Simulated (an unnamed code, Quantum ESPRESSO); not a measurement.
# ZnCd in the L10 ordering: electron–phonon coupling with Quantum ESPRESSO, part 2 of 5

Each step names its level of theory.

So far. Step 2 (Relaxing tightly for phonons): The largest force is now zero by symmetry and the largest stress component 0.0024 GPa. Step 3 (Second program, ground state): With these potentials, mesh and smearing the cell is at -0.82 GPa. The relaxed cell has a = 2.997, c = 4.284 Å (conventional setting).

The structure was built from a prototype and need not be the compound's stable phase.

**4. Second program, linear response: cold smearing of 0.2 eV**

Level of this step: DFT PBE, scalar-relativistic, plane waves, GBRV ultrasoft pseudopotentials (Quantum ESPRESSO).

ph.x gives each mode's frequency and linewidth; λ of a mode follows from Gaussian double-delta sums over the k mesh, here at four widths.

Input file ph.in:

```
phonons and couplings
&inputph
   prefix = 'x'
   outdir = './tmp'
   tr2_ph = 1.0d-15
   fildyn = 'x.dyn'
   fildvscf = 'dvscf'
   ldisp = .true.
   nq1 = 2
   nq2 = 2
   nq3 = 2
   electron_phonon = 'simple'
   el_ph_ngauss = 0
   el_ph_sigma = 0.00734986
   el_ph_nsigma = 4
   alpha_mix(1) = 0.5
   amass(1) = 112.414
   amass(2) = 65.38
/
```

Command:

```
$ OMP_NUM_THREADS=1 mpirun -n 4 ph.x -nk 4 -in ph.in > ph.x.log
```

Output:

```text
[banner, memory and clock lines left out]
Program PHONON v.7.5

     ./tmp/x.save/

     IMPORTANT: XC functional enforced from input :
     Exchange-correlation= PBE
                           (   1   4   3   4   0   0   0)
     Any further DFT definition will be discarded
     Please, verify this is what you really want

     G-vector sticks info

     negative rho (up, down):  2.284E-02 0.000E+00
     Reading collected, re-writing distributed wavefunctions in ./tmp/

     Dynamical matrices for ( 2, 2, 2)  uniform grid of q-points
     (   6 q-points):
       N         xq(1)         xq(2)         xq(3)
       1   0.000000000   0.000000000   0.000000000
       2   0.000000000   0.000000000  -0.349779663
       3   0.000000000  -0.500000000   0.000000000
       4   0.000000000  -0.500000000  -0.349779663
       5  -0.500000000  -0.500000000   0.000000000
       6  -0.500000000  -0.500000000  -0.349779663

     Number and degeneracy of irreps per q-point
       N         xq(1)         xq(2)         xq(3)   N irreps
       1   0.000000000   0.000000000   0.000000000       4
        1   1   2   2
       2   0.000000000   0.000000000  -0.349779663       4
        1   2   1   2
       3   0.000000000  -0.500000000   0.000000000       6
     No degeneracy
       4   0.000000000  -0.500000000  -0.349779663       6
     No degeneracy
       5  -0.500000000  -0.500000000   0.000000000       4
        1   1   2   2
       6  -0.500000000  -0.500000000  -0.349779663       4
        1   2   1   2

     Saving dvscf to file. Distribute only q points, not irreducible representations.

     Calculation of q =    0.0000000   0.0000000   0.0000000

     phonons and couplings

     bravais-lattice index     =            6
     lattice parameter (alat)  =       5.6634  a.u.
     unit-cell volume          =     259.6619 (a.u.)^3
     number of atoms/cell      =            2
     number of atomic types    =            2
     kinetic-energy cut-off    =      52.0000  Ry
     charge density cut-off    =     416.0000  Ry
     convergence threshold     =      1.0E-15
     beta                      =       0.5000
     number of iterations used =            4
     Exchange-correlation= PBE
                           (   1   4   3   4   0   0   0)

     celldm(1)=    5.66340  celldm(2)=    0.00000  celldm(3)=    1.42947
     celldm(4)=    0.00000  celldm(5)=    0.00000  celldm(6)=    0.00000

     crystal axes: (cart. coord. in units of alat)
               a(1) = (  1.0000  0.0000  0.0000 )
               a(2) = (  0.0000  1.0000  0.0000 )
               a(3) = (  0.0000  0.0000  1.4295 )

     reciprocal axes: (cart. coord. in units 2 pi/alat)
               b(1) = (  1.0000  0.0000  0.0000 )
               b(2) = (  0.0000  1.0000  0.0000 )
               b(3) = (  0.0000  0.0000  0.6996 )

     Atoms inside the unit cell:

     Cartesian axes

     site n.  atom      mass           positions (alat units)
        1  Cd    112.4140   tau(    1) = (    0.00000    0.00000    0.00000  )
        2  Zn     65.3800   tau(    2) = (    0.50000    0.50000    0.71474  )

     Computing dynamical matrix for
                    q = (   0.0000000   0.0000000   0.0000000 )

     17 Sym.Ops. (with q -> -q+G )

     G cutoff =  337.9782  (  37197 G-vectors)     FFT grid: ( 40, 40, 54)
     G cutoff =  168.9891  (  13137 G-vectors)  smooth grid: ( 25, 25, 40)

     number of k points=    60  Marzari-Vanderbilt smearing, width (Ry)=  0.0147

     PseudoPot. # 1 for Cd read from file:
     ./pseudo/Cd.upf
     Pseudo is Ultrasoft + core correction, Zval = 12.0
     Using radial grid of  889 points,  6 beta functions with:
                l(1) =   0
                l(2) =   0
                l(3) =   1
                l(4) =   1
                l(5) =   2
                l(6) =   2
     Q(r) pseudized with  6 coefficients,  rinner =    1.000   1.000   1.000
                                                       1.000   1.000

     PseudoPot. # 2 for Zn read from file:
     ./pseudo/Zn.upf
     Pseudo is Ultrasoft, Zval = 20.0
     Using radial grid of  943 points,  6 beta functions with:
                l(1) =   0
                l(2) =   0
                l(3) =   1
                l(4) =   1
                l(5) =   2
                l(6) =   2
     Q(r) pseudized with  8 coefficients,  rinner =    1.100   1.100   1.100
                                                       1.100   1.100

     Mode symmetry, D_4h(4/mmm) point group:

     Atomic displacements:
     There are    4 irreducible representations

     Representation     1      1 modes -  To be done

     Representation     2      1 modes -  To be done

     Representation     3      2 modes -  To be done

     Representation     4      2 modes -  To be done

     Alpha used in Ewald sum =   2.8000

     negative rho (up, down):  2.284E-02 0.000E+00

     Representation #   1 mode #   1

     Self-consistent Calculation

     Pert. #  1: Fermi energy shift (Ry) =     0.0000E+00     0.0000E+00

      thresh= 1.000E-02 alpha_mix =  0.500 |ddv_scf|^2 =  4.777E-05

     Pert. #  1: Fermi energy shift (Ry) =     0.0000E+00     0.0000E+00

      thresh= 6.911E-04 alpha_mix =  0.500 |ddv_scf|^2 =  4.971E-06

     Pert. #  1: Fermi energy shift (Ry) =     0.0000E+00     0.0000E+00

      thresh= 2.230E-04 alpha_mix =  0.500 |ddv_scf|^2 =  1.672E-08

     Pert. #  1: Fermi energy shift (Ry) =     0.0000E+00     0.0000E+00

      thresh= 1.293E-05 alpha_mix =  0.500 |ddv_scf|^2 =  5.723E-10

     Pert. #  1: Fermi energy shift (Ry) =     0.0000E+00     0.0000E+00

      thresh= 2.392E-06 alpha_mix =  0.500 |ddv_scf|^2 =  1.163E-11

     Pert. #  1: Fermi energy shift (Ry) =     0.0000E+00     0.0000E+00

      thresh= 3.410E-07 alpha_mix =  0.500 |ddv_scf|^2 =  1.143E-12

     Pert. #  1: Fermi energy shift (Ry) =     0.0000E+00     0.0000E+00

      thresh= 1.069E-07 alpha_mix =  0.500 |ddv_scf|^2 =  1.992E-14

     Pert. #  1: Fermi energy shift (Ry) =     0.0000E+00     0.0000E+00

      thresh= 1.411E-08 alpha_mix =  0.500 |ddv_scf|^2 =  4.169E-16

     End of self-consistent calculation

     Convergence has been achieved

     Representation #   2 mode #   2

     Self-consistent Calculation

     Pert. #  1: Fermi energy shift (Ry) =     0.0000E+00     0.0000E+00

      thresh= 1.000E-02 alpha_mix =  0.500 |ddv_scf|^2 =  1.971E-04

     Pert. #  1: Fermi energy shift (Ry) =     0.0000E+00     0.0000E+00

      thresh= 1.404E-03 alpha_mix =  0.500 |ddv_scf|^2 =  1.505E-05

     Pert. #  1: Fermi energy shift (Ry) =     0.0000E+00     0.0000E+00

      thresh= 3.879E-04 alpha_mix =  0.500 |ddv_scf|^2 =  1.179E-06

[...]
PseudoPot. # 2 for Zn read from file:
     ./pseudo/Zn.upf
     Pseudo is Ultrasoft, Zval = 20.0
     Using radial grid of  943 points,  6 beta functions with:
[...]
Q(r) pseudized with  8 coefficients,  rinner =    1.100   1.100   1.100
                                                       1.100   1.100

     atomic species   valence    mass     pseudopotential
     Cd               12.00   112.41400     Cd( 1.00)
     Zn               20.00    65.38000     Zn( 1.00)

     16 Sym. Ops., with inversion, found

   Cartesian axes

     site n.     atom                  positions (alat units)
         1        Cd     tau(   1) = (   0.0000000   0.0000000   0.0000000  )
         2        Zn     tau(   2) = (   0.5000000   0.5000000   0.7147357  )

     number of k points=   120  Marzari-Vanderbilt smearing, width (Ry)=  0.0147

     Number of k-points >= 100: set verbosity='high' to print them.

     Dense  grid:    37197 G-vectors     FFT dimensions: (  40,  40,  54)

     Smooth grid:    13137 G-vectors     FFT dimensions: (  25,  25,  40)

     The potential is recalculated from file :
     ./tmp/_ph0/x.q_6/x.save/charge-density

     negative rho (up, down):  2.284E-02 0.000E+00
     Starting wfcs are   22 atomic +    4 random wfcs

     Band Structure Calculation
     Davidson diagonalization with overlap

     ethr =  3.13E-11,  avg # of iterations = 21.9

     End of band structure calculation

     Number of k-points >= 100: set verbosity='high' to print the bands.

     the Fermi energy is    11.6277 ev

     Writing config to output data dir ./tmp/_ph0/x.q_6/x.save/ :
     XML data file

     phonons and couplings

     bravais-lattice index     =            6
     lattice parameter (alat)  =       5.6634  a.u.
     unit-cell volume          =     259.6619 (a.u.)^3
     number of atoms/cell      =            2
     number of atomic types    =            2
     kinetic-energy cut-off    =      52.0000  Ry
     charge density cut-off    =     416.0000  Ry
     convergence threshold     =      1.0E-15
     beta                      =       0.5000
     number of iterations used =            4
     Exchange-correlation= PBE
                           (   1   4   3   4   0   0   0)

     celldm(1)=    5.66340  celldm(2)=    0.00000  celldm(3)=    1.42947
     celldm(4)=    0.00000  celldm(5)=    0.00000  celldm(6)=    0.00000

     crystal axes: (cart. coord. in units of alat)
               a(1) = (  1.0000  0.0000  0.0000 )
               a(2) = (  0.0000  1.0000  0.0000 )
               a(3) = (  0.0000  0.0000  1.4295 )

     reciprocal axes: (cart. coord. in units 2 pi/alat)
               b(1) = (  1.0000  0.0000  0.0000 )
               b(2) = (  0.0000  1.0000  0.0000 )
               b(3) = (  0.0000  0.0000  0.6996 )

     Atoms inside the unit cell:

     Cartesian axes

     site n.  atom      mass           positions (alat units)
        1  Cd    112.4140   tau(    1) = (    0.00000    0.00000    0.00000  )
        2  Zn     65.3800   tau(    2) = (    0.50000    0.50000    0.71474  )

     Computing dynamical matrix for
                    q = (  -0.5000000  -0.5000000  -0.3497797 )

     17 Sym.Ops. (with q -> -q+G )

     G cutoff =  337.9782  (  37197 G-vectors)     FFT grid: ( 40, 40, 54)
     G cutoff =  168.9891  (  13137 G-vectors)  smooth grid: ( 25, 25, 40)

     number of k points=   120  Marzari-Vanderbilt smearing, width (Ry)=  0.0147

     PseudoPot. # 1 for Cd read from file:
     ./pseudo/Cd.upf
     Pseudo is Ultrasoft + core correction, Zval = 12.0
     Using radial grid of  889 points,  6 beta functions with:
[...]
l(5) =   2
                l(6) =   2
     Q(r) pseudized with  6 coefficients,  rinner =    1.000   1.000   1.000
                                                       1.000   1.000

     PseudoPot. # 2 for Zn read from file:
     ./pseudo/Zn.upf
     Pseudo is Ultrasoft, Zval = 20.0
     Using radial grid of  943 points,  6 beta functions with:
                l(1) =   0
                l(2) =   0
                l(3) =   1
                l(4) =   1
                l(5) =   2
                l(6) =   2
     Q(r) pseudized with  8 coefficients,  rinner =    1.100   1.100   1.100
                                                       1.100   1.100

     Mode symmetry, D_4h(4/mmm) point group:

     Atomic displacements:
     There are    4 irreducible representations

     Representation     1      1 modes -  To be done

     Representation     2      2 modes -  To be done

     Representation     3      1 modes -  To be done

     Representation     4      2 modes -  To be done

     Alpha used in Ewald sum =   2.8000

     negative rho (up, down):  2.284E-02 0.000E+00

     Representation #   1 mode #   1

     Self-consistent Calculation

[...]
End of self-consistent calculation

     Convergence has been achieved

     Representation #   2 modes #   2   3

     Self-consistent Calculation

[...]
End of self-consistent calculation

     Convergence has been achieved

     Representation #   3 mode #   4

     Self-consistent Calculation

[...]
thresh= 3.889E-09 alpha_mix =  0.500 |ddv_scf|^2 =  2.471E-16

     End of self-consistent calculation

     Convergence has been achieved

     Representation #   4 modes #   5   6

     Self-consistent Calculation

      thresh= 1.000E-02 alpha_mix =  0.500 |ddv_scf|^2 =  9.772E-06

      thresh= 3.126E-04 alpha_mix =  0.500 |ddv_scf|^2 =  3.870E-07

      thresh= 6.221E-05 alpha_mix =  0.500 |ddv_scf|^2 =  1.592E-09

      thresh= 3.990E-06 alpha_mix =  0.500 |ddv_scf|^2 =  1.642E-11

      thresh= 4.052E-07 alpha_mix =  0.500 |ddv_scf|^2 =  1.732E-12

      thresh= 1.316E-07 alpha_mix =  0.500 |ddv_scf|^2 =  4.756E-14

      thresh= 2.181E-08 alpha_mix =  0.500 |ddv_scf|^2 =  6.262E-16

     End of self-consistent calculation

     Convergence has been achieved

     Number of q in the star =    1
     List of q in the star:
          1  -0.500000000  -0.500000000  -0.349779663

     Diagonalizing the dynamical matrix

     q = (   -0.500000000  -0.500000000  -0.349779663 )

 **************************************************************************
     freq (    1) =       1.732905 [THz] =      57.803487 [cm-1]
     freq (    2) =       2.344805 [THz] =      78.214268 [cm-1]
     freq (    3) =       2.344805 [THz] =      78.214268 [cm-1]
     freq (    4) =       2.817355 [THz] =      93.976855 [cm-1]
     freq (    5) =       3.599398 [THz] =     120.063006 [cm-1]
     freq (    6) =       3.599398 [THz] =     120.063006 [cm-1]
 **************************************************************************

     Mode symmetry, D_4h(4/mmm) point group:

     freq (   1-   1) =         57.8  [cm-1]   --> A_2u X_4' M_4'
     freq (   2-   3) =         78.2  [cm-1]   --> E_g  X_5  M_5
     freq (   4-   4) =         94.0  [cm-1]   --> B_2g X_3  M_3
     freq (   5-   6) =        120.1  [cm-1]   --> E_u  X_5' M_5'

     Gaussian Broadening:   0.007 Ry, ngauss=   0
     DOS =  3.099515 states/spin/Ry/Unit Cell at Ef= 11.665464 eV
     double delta at Ef =117.956349
[...]
Gaussian Broadening:   0.015 Ry, ngauss=   0
     DOS =  4.026741 states/spin/Ry/Unit Cell at Ef= 11.652325 eV
     double delta at Ef = 80.857775
[...]
Gaussian Broadening:   0.022 Ry, ngauss=   0
     DOS =  4.460944 states/spin/Ry/Unit Cell at Ef= 11.662189 eV
     double delta at Ef = 70.901168
[...]
lambda(    5)=  0.0218   gamma=    1.20 GHz
     lambda(    6)=  0.0218   gamma=    1.20 GHz

     Gaussian Broadening:   0.029 Ry, ngauss=   0
     DOS =  4.610875 states/spin/Ry/Unit Cell at Ef= 11.667781 eV
     double delta at Ef = 63.230038
     lambda(    1)=  0.0605   gamma=    0.80 GHz
     lambda(    2)=  0.1502   gamma=    3.63 GHz
     lambda(    3)=  0.1502   gamma=    3.63 GHz
     lambda(    4)=  0.0848   gamma=    2.97 GHz
     lambda(    5)=  0.0302   gamma=    1.72 GHz
     lambda(    6)=  0.0302   gamma=    1.72 GHz
```

Numbers from this step:

```yaml
highest_frequency_solved_or_plainly_interpolated: 146.0 cm⁻¹
```

As ph.x prints them, no sum rule imposed; at the zone centre the sum is no linewidth. Double-delta sums:

```
 q1   q2   q3  star  mode  omega (meV)  lambda_q, sigma 0.1 eV  lambda_q, sigma 0.2 eV  lambda_q, sigma 0.3 eV  lambda_q, sigma 0.4 eV  half width at sigma 0.2 (meV)
  0    0    0     1     1       -1.066                       0                       0                       0                       0                              0
  0    0    0     1     2       0.5823                       0                       0                       0                       0                        2.07e-4
  0    0    0     1     3       0.5823                       0                       0                       0                       0                        2.07e-4
  0    0    0     1     4        8.753                  0.0132                  0.1917                  0.2361                  0.2129                        0.01365
  0    0    0     1     5        8.753                  0.0132                  0.1917                  0.2361                  0.2129                        0.01365
  0    0    0     1     6        16.91                       0                       0                 3.00e-4                  0.0045                              0
  0    0  0.5     1     1        4.009                       0                  0.0245                  0.1765                   0.271                        3.72e-4
  0    0  0.5     1     2        4.009                       0                  0.0245                  0.1765                   0.271                        3.72e-4
  0    0  0.5     1     3        5.741                       0                  0.0223                  0.1661                  0.2621                        7.03e-4
  0    0  0.5     1     4        5.741                       0                  0.0223                  0.1661                  0.2621                        7.03e-4
  0    0  0.5     1     5        9.771                       0                  0.0024                  0.0303                  0.0798                        2.07e-4
  0    0  0.5     1     6        13.08                       0                 6.00e-4                  0.0157                  0.0531                        8.27e-5
  0  0.5    0     2     1        3.367                       0                  0.0421                  0.1581                  0.2249                        4.55e-4
  0  0.5    0     2     2        7.106                       0                  0.0053                  0.0268                  0.0621                        2.48e-4
  0  0.5    0     2     3        7.697                       0                   0.001                  0.0076                  0.0163                        4.14e-5
  0  0.5    0     2     4        11.09                 2.00e-4                  0.1981                  0.2883                  0.2789                        0.02266
  0  0.5    0     2     5        11.52                       0                   0.001                  0.0141                  0.0502                        1.24e-4
  0  0.5    0     2     6        16.48                       0                  0.0434                  0.0664                  0.0663                        0.01096
  0  0.5  0.5     2     1       -3.404                       0                  -0.054                 -0.2591                 -0.4371                        5.79e-4
  0  0.5  0.5     2     2        4.777                       0                  0.0037                  0.0122                  0.0166                        8.27e-5
  0  0.5  0.5     2     3        7.538                       0                  0.0054                  0.0214                  0.0315                        2.89e-4
  0  0.5  0.5     2     4        9.747                       0                   0.002                  0.0162                  0.0309                        1.65e-4
  0  0.5  0.5     2     5         14.3                       0                  0.0183                  0.0872                  0.1524                       0.003474
  0  0.5  0.5     2     6         18.1                       0                  0.0128                  0.0397                  0.0575                       0.003929
0.5  0.5    0     1     1        4.898                       0                 2.00e-4                  0.0168                  0.0569                              0
0.5  0.5    0     1     2        6.334                  0.0258                  0.5702                  0.6596                  0.6083                        0.02126
0.5  0.5    0     1     3        6.334                  0.0258                  0.5702                  0.6596                  0.6083                        0.02126
0.5  0.5    0     1     4        10.84                       0                  0.0031                  0.0264                  0.0436                        3.31e-4
0.5  0.5    0     1     5        15.73                  0.0115                  0.2241                  0.2401                  0.2049                        0.05157
0.5  0.5    0     1     6        15.73                  0.0115                  0.2241                  0.2401                  0.2049                        0.05157
0.5  0.5  0.5     1     1        7.167                       0                  0.0068                  0.0423                  0.0605                        3.31e-4
0.5  0.5  0.5     1     2        9.697                  0.0148                  0.0236                  0.1063                  0.1502                       0.002068
0.5  0.5  0.5     1     3        9.697                  0.0148                  0.0236                  0.1063                  0.1502                       0.002068
0.5  0.5  0.5     1     4        11.65                 1.00e-4                   0.009                  0.0585                  0.0848                       0.001158
0.5  0.5  0.5     1     5        14.89                  0.0052                  0.0058                  0.0218                  0.0302                       0.001199
0.5  0.5  0.5     1     6        14.89                  0.0052                  0.0058                  0.0218                  0.0302                       0.001199
```

(Continued in part 3 of 5.)

[Logs are printed without paths, hosts, clocks, repeated set-up lines and the standing remarks that a program may print on its own settings, such as how far it seeks lower states.]

[Hosts, paths, dates, database ids (printed as entryN), source tags and the programs' standing remarks are cut or masked in the printed files.]
